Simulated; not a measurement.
# Li+ PF6- in ethylene carbonate at 350 K (86 atoms) in motion, part 3 of 3

How do the atoms of Li+ PF6- in ethylene carbonate at 350 K (86 atoms) move, and what local order do they keep?

Kohn-Sham DFT, PBE+D3(BJ), PAW (set soft_2), plane waves.

The cell: 21 O, 21 C, 28 H, 2 P, 12 F and 2 Li. The network of contacts between molecules at the start is that of the classical potential that made the cell. The density was typed from a rule of thumb and may lie off the real one at this temperature. Only the Γ point is sampled, in a cell whose shortest periodic width is 10 Å.

So far. Step 2 (Dynamics at 350 K): Over the second half of 200 fs the temperature averages 370 K with swings of 26 K r.m.s. From first frame to last Li has the largest mean square displacement, 0.84 Å² at the end; the farthest move is 1.22 Å. The run spans 0.20 ps, too short for its means to be equilibrium values.

## 5. Another try, on a changed input

The input is spoilt on purpose; the run shows how that looks.

Input file input.yaml:

```yaml
crystal:
  lattice:
    - [9.95911, 0.0, 0.0]
    - [0.0, 9.95911, 0.0]
    - [0.0, 0.0, 9.95911]
  atoms:
    [... the 86 atom lines of step 4 ...]
kpoints:
  mp_grid: { grid: [1, 1, 1] }
hamiltonian:
  xc: pbe
  dispersion: d3bj
scf:
  occupations: { method: methfessel_paxton, width: 2.0 }
  max_iter: 80
output:
  forces: true
```

The run is started by

```console
$ dft run input.yaml --threads 4 --pin off --max-ram 8192MiB --backend cpu --events-out ev --progress --plain --runs-dir out
```

Numbers of over 12 decimals in the logs are rounded to 6 here.

Output:

```text
band count auto-derived: 333, from the close of a first SCF at 255 (N_el = 338.0; filled up to band 169; 255 by the electrons, moments and atoms)
[...]
Crystal: 86 atoms, lattice volume = 987.783 Å³
Basis set: ecut = 420 eV, 19309 PW (Γ), exchange–correlation on 144×144×144 points (8 copies of the dense FFT grid, shifted against one another)
Bands: 255, of which v1, the nominal top of the filled ones, is band 169 counted from 1 (168 counted from 0)
Symmetry: 1 space group operations
[...]
k-points: 1
[...]
SCF iter   1: F=—  HF=-29253.118885 eV  |F-HF|=—  |Δ(HF+E_count)|=         —  Δρ=7.01e-3  dr2=4.25e-1  ethr=1.77e-3  ⟨swp⟩=7.0  Hψ=1223  notcnv=0
[...]
SCF iter  14: F=-29252.979180 eV  HF=-29252.979180 eV  |F-HF|=4.97e-8  |Δ(HF+E_count)|=   5.67e-8  S|Δr|=    0.00e0  Δρ=2.10e-6  dr2=6.63e-8  ethr=2.96e-11  ⟨swp⟩=14.0  Hψ=1458  notcnv=0
SCF 1, on 255 bands, converged in 14 iterations: F = -29252.979180 eV; the run's SCF on all bands comes behind
[...]
The result of the SCF on 255 bands, without a stress, told ahead of the SCF on all bands, whose result is the run's:
SCF converged after 14 iterations
Stability not checked: this state was not tested for a lower state beside it, because cold or Methfessel-Paxton smearing, or corrected tetrahedra, fill the levels in a way that the test cannot read (fill_not_monotonic; see scf.lower_state_search)
Free energy (F): -29252.979180 eV
[...]
Internal energy: -29258.715426 eV  (E = F + TS)
E sigma→0 (E₀):  -29254.413242 eV
Entropy (-TS):   5.736246 eV (66.701 meV/atom)
Fermi energy:    2.289741 eV
Step filling:    the computed levels leave a gap of 4.9250 eV = 2.5 smearing widths at the electron count; against every level under it full and every level over it empty, smearing changes F+E_penalty+E_count by +1012.854 meV and its σ→0 estimate by -421.208 meV
[...]
--- Forces (eV/Å), atoms counted from 1 ---
  atom   1  O      1.38893426     0.94941622    -1.28229323
  atom   2  C     -1.88854532    -1.21931090     0.76370141
  atom   3  O     -0.68211424     0.63473281    -0.29451453
  atom   4  C      0.38914333    -0.76512881    -1.59789169
  atom   5  C      1.56432540     0.27629744     0.31586584
  atom   6  O      1.70120648     0.12314481     0.07256469
  atom   7  H     -0.33578043     0.96743367     0.38328183
  atom   8  H     -0.04130024     0.11420415     1.09435906
  atom   9  H     -1.84144645    -1.17800624    -0.03712466
  atom  10  H     -0.31002615    -0.05861967     0.36322312
  atom  11  O      0.06663224    -0.73385400    -1.69485644
  atom  12  C     -0.29500299     1.04587687     0.48115939
  atom  13  O     -0.25654995     0.22813267     1.46061510
  atom  14  C      0.58018182    -1.28443210    -1.18320777
[...]
atom  85  Li     0.78486913     0.13205609     0.21680705
  atom  86  Li    -0.00130409     0.14853836    -0.04966163
  max |Σ_I F_I| component: 9.65e-5 eV/Å
--- Band table (eV) ---
[...]
Bands: 333, of which v1, the nominal top of the filled ones, is band 169 counted from 1 (168 counted from 0)
[...]
SCF iter   3: F=-29252.979180 eV  HF=-29252.979180 eV  |F-HF|=1.28e-8  |Δ(HF+E_count)|=   9.38e-9  S|Δr|=    0.00e0  Δρ=7.21e-7  dr2=1.69e-8  ethr=8.96e-12  ⟨swp⟩=2.0  Hψ=859  notcnv=0
SCF 2 converged in 3 iterations: F = -29252.979180 eV  dr2 = 1.69e-8
SCF converged after 17 iterations (14 of them on 255 bands)
[...]
Free energy (F): -29252.979180 eV
[...]
Internal energy: -29258.715391 eV  (E = F + TS)
E sigma→0 (E₀):  -29254.413233 eV
Entropy (-TS):   5.736212 eV (66.700 meV/atom)
Fermi energy:    2.289735 eV
[...]
--- Forces (eV/Å), atoms counted from 1 ---
  atom   1  O      1.38897292     0.94947642    -1.28236220
  atom   2  C     -1.88858815    -1.21935048     0.76375304
  atom   3  O     -0.68205984     0.63472425    -0.29451049
  atom   4  C      0.38914740    -0.76512853    -1.59789376
  atom   5  C      1.56433894     0.27627597     0.31587909
  atom   6  O      1.70118716     0.12316848     0.07252690
  atom   7  H     -0.33578559     0.96746477     0.38329216
  atom   8  H     -0.04131018     0.11420657     1.09432958
  atom   9  H     -1.84145401    -1.17802060    -0.03712820
  atom  10  H     -0.31002526    -0.05861226     0.36324055
  atom  11  O      0.06662027    -0.73385326    -1.69485120
  atom  12  C     -0.29495353     1.04585330     0.48110906
  atom  13  O     -0.25655740     0.22814894     1.46066752
  atom  14  C      0.58017445    -1.28443334    -1.18323694
[...]
atom  85  Li     0.78486803     0.13200478     0.21681961
  atom  86  Li    -0.00129322     0.14855180    -0.04966882
  max |Σ_I F_I| component: 3.74e-5 eV/Å
--- Band table (eV) ---
[...]
```

The job ended after 19 s (4 threads of Intel Xeon Platinum 8488C (Sapphire Rapids), shared host; peak memory 1.3 GiB; 66 s of CPU time).

The SCF closed, but on a changed input, so its numbers are not taken as the system's.

The fault in the input: a smearing of electronvolts (scf.occupations = {"method": "methfessel_paxton", "width": 2.0}). The fix is to set scf.occupations back to {"method": "fixed"}.

Against the single point at the last frame:

```
r.m.s. difference of force components : 133.5 meV/Å
longest difference of force vectors   : 734.3 meV/Å
force difference over r.m.s. force    : 15.31 %
gap difference                        : -0.6837 eV
```

## 6. Other settings

This functional strengthens the gradient correction of exchange, which tends to weaken binding against PBE. Changed here: basis.ecutwfc = "44.1 Ry", crystal.symmetry.detect = false and hamiltonian.xc = "revpbe".

This step: Kohn-Sham DFT, revPBE+D3(BJ), PAW (set soft_2), plane waves.

Input file input.yaml:

```yaml
crystal:
  lattice:
    - [9.95911, 0.0, 0.0]
    - [0.0, 9.95911, 0.0]
    - [0.0, 0.0, 9.95911]
  atoms:
    [... the 86 atom lines of step 4 ...]
  symmetry: { detect: false }
kpoints:
  mp_grid: { grid: [1, 1, 1] }
hamiltonian:
  xc: revpbe
  dispersion: d3bj
scf:
  occupations: { method: fixed }
output:
  forces: true
  stress: true
  populations: intrinsic
  dos:
    method: { smearing: { sigma: 0.15 } }
    de: 0.1
    projected: { site_lists: { C: [C], F: [F], H: [H], Li: [Li], O: [O] } }
  eigenvalues: true
basis:
  ecutwfc: "44.1 Ry"
```

Output:

```text
[...]
Crystal: 86 atoms, lattice volume = 987.783 Å³
Basis set: ecut = 600.011067 eV, 32987 PW (Γ), exchange–correlation on 160×160×160 points (8 copies of the dense FFT grid, shifted against one another)
Bands: 255, of which v1, the nominal top of the filled ones, is band 169 counted from 1 (168 counted from 0)
Symmetry: 1 space group operations
k-points: 1
[...]
SCF iter   1: F=—  HF=-29333.394871 eV  |F-HF|=—  |Δ(HF+E_count)|=         —  Δρ=6.78e-3  dr2=3.66e-1  ethr=1.77e-3  ⟨swp⟩=5.0  Hψ=991  notcnv=0  defer=83
[...]
SCF iter   9: F=—  HF=-29333.329385 eV  |F-HF|=—  |Δ(HF+E_count)|=   1.59e-7  Δρ=4.41e-6  dr2=1.70e-7  ethr=6.57e-10  ⟨swp⟩=3.0  Hψ=343  notcnv=0  defer=84
SCF iter  10: F=-29333.329385 eV  HF=-29333.329385 eV  |F-HF|=1.70e-8  |Δ(HF+E_count)|=   1.14e-7  Δρ=2.26e-6  dr2=4.27e-8  ethr=2.96e-11  ⟨swp⟩=23.0  Hψ=1875  notcnv=0
SCF 1 converged in 10 iterations: F = -29333.329385 eV  dr2 = 4.27e-8
[...]
SCF converged after 10 iterations
Free energy (F): -29333.329385 eV
[...]
Internal energy: -29333.329385 eV  (E = F + TS)
E sigma→0 (E₀):  -29333.329385 eV
Fermi energy:    -0.639649 eV
[...]
Σ components = -29333.329385   (vs F -29333.329385, Δ=0.00e0)
--- Forces (eV/Å), atoms counted from 1 ---
  atom   1  O      1.61931864     1.21435018    -1.72042961
  atom   2  C     -1.85645105    -1.32622384     1.07993345
  atom   3  O     -0.37180231     0.50199027    -0.23775966
  atom   4  C      0.31675251    -0.89097484    -1.43819098
[...]
atom  86  Li     0.01990346     0.11436311    -0.09702657
  max |Σ_I F_I| component: 1.23e-4 eV/Å
--- Stress (GPa, compression-positive) ---
        2.099059      -0.544422      -0.138351
       -0.544424       1.728741      -0.755200
       -0.138348      -0.755201       2.081490
  P = ⅓ Tr σ = 1.9698 GPa (19.698 kbar)
--- Band table (eV) ---
[...]
--- intrinsic populations: 86 sites ---
  site symbol       q [e]
     0      O      6.4921
     1      C      3.3130
     2      O      6.3501
[...]
85     Li      2.2268
  spilling = -0.000000 (of n_electrons = 338.000000)
```

It took 13 s on 4 threads; peak memory 1.7 GiB.

Geometry and reference: those of the single point at the last frame.

Forces differ from those of the single point at the last frame by 92 meV/Å r.m.s., 11 % of their size; the pressure by +0.95 GPa and the gap by +0.050 eV.

## 7. What each setting buys

Each row is set against the single point at the last frame (Kohn-Sham DFT, PBE+D3(BJ), PAW (set soft_2), plane waves; r.m.s. force component 0.872 eV/Å). Times are for 4 threads of Intel Xeon Platinum 8488C (Sapphire Rapids), shared host. The reference's time includes ELF and grids, which some other runs skip.

| run | Δ force, r.m.s. (meV/Å) | share of r.m.s. force (%) | Δ pressure (GPa) | Δ gap (eV) | cycles | time | host memory (GiB) |
| --- | --- | --- | --- | --- | --- | --- | --- |
| reference | - | - | - | - | 10 | 10 s | 1.2 |
| basis.ecutwfc = "44.1 Ry", crystal.symmetry.detect = false and hamiltonian.xc = "revpbe" | 92.4 | 10.6 | 0.947 | 0.0499 | 10 | 13 s | 1.7 |

## 8. What came out

* mean temperature, second half: 369.6 K
* temperature swing, second half: 26.28 K
* free energy per atom: -340.1619 eV/atom
* pressure: 1.023 GPa
* r.m.s. force component: 0.8719 eV/Å
* gap (highest filled to lowest empty level): 5.609 eV
* wall time of the 4 DFT runs: 20 min

**Reading.** Over the second half of 200 fs the temperature averages 370 K with swings of 26 K r.m.s. The run spans 0.20 ps, too short for its means to be equilibrium values. The highest filled and lowest empty levels differ by 5.61 eV (at Γ alone); a semilocal functional tends to put such gaps too low. In a disordered cell it changes from sample to sample and from frame to frame.

**Limits.** The pressure of a single frame lacks the kinetic term, about 0.44 GPa here.

[Logs are printed without paths, hosts, clocks, repeated set-up lines and the standing remarks that a program may print on its own settings, such as how far it seeks lower states.]

[Hosts, paths, dates, database ids (printed as entryN), source tags and the programs' standing remarks are cut or masked in the printed files.]
